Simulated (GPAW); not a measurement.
**Core-hole calculation of the N K edge in wurtzite (GaN)₁₋ₓ(AlN)ₓ at x = 0.125**

The cell holds 16 atoms: 7 Ga, 8 N and 1 Al. Cell: a = 6.359 Å, b = 5.507 Å, c = 5.160 Å, α = 90.0°, β = 90.0°, γ = 90.0°. 16-atom wurtzite cell, 1 of 8 Ga sites taken by Al at random, lattice constants typed for the ends and interpolated (Vegard), atoms relaxed.

- method: X-ray absorption from dipole matrix elements to empty bands, plane-wave PAW LDA (and 2 further levels or steps)
- program: GPAW 26.7.0
- settings of one run: absorber element N, edge K, core hole XCH, cutoff 500 eV, 3×3×3 k-mesh, smearing width 0.04 eV, charge keyword -1 e, hole distance 5.16 Å, k mesh spectrum 4×4×5, empty bands 94, core width tabulated 0.1163 eV
- cost: 6 runs, 9.3 min in all on 4 MPI ranks of Arm Neoverse V1, shared host (the runs of this entry)
- notes: The holes are only 5.2 Å apart, so the shape is probably not converged with cell size; no larger cell was run here. The mesh is coarse (0.29 Å⁻¹ between points), so small maxima may be mesh ripples.
- absorber and edge: N K, atom 2 of the ground-state input (counted from 1)
- surroundings: 3 Ga at 1.95 Å and 1 Ga at 1.96 Å (tetrahedral)
- highest intensity below 16 eV: 5.1 eV above the zero, height 3.16
- photon energy of the zero, with the added terms: 395.3 eV (raw 403.0 eV; LDA puts this hole about 4 eV below PBE, itself good to a few eV)

The N K edge of atom 2, with 3 Ga at 1.95 Å and 1 Ga at 1.96 Å (tetrahedral), has its highest intensity of the first 16 eV at 5.1 eV above the zero, near 400 eV in photon energy (LDA puts this hole about 4 eV below PBE, itself good to a few eV), 3.2 times the mean level of the first 20 eV (Gaussian full width 0.9 eV up to 4 eV, rising linearly to 3.5 eV at 25 eV). At the N K edge of atom 2 polarisation matters most near 4.9 eV, where the curves differ by 1.3 on this scale.

[Hosts, paths, dates, database ids (printed as entryN), source tags and the programs' standing remarks are cut or masked in the printed files.]

[Lists of maxima count a maximum above −3 eV only where it reaches 4 % of the highest in the window and stands out from its surroundings by 2 % of it (1.5 % where it reaches 55 %); shoulders and weaker maxima are passed over, and of the rest the first, up to two pre-edge ones and the few strongest are named.]
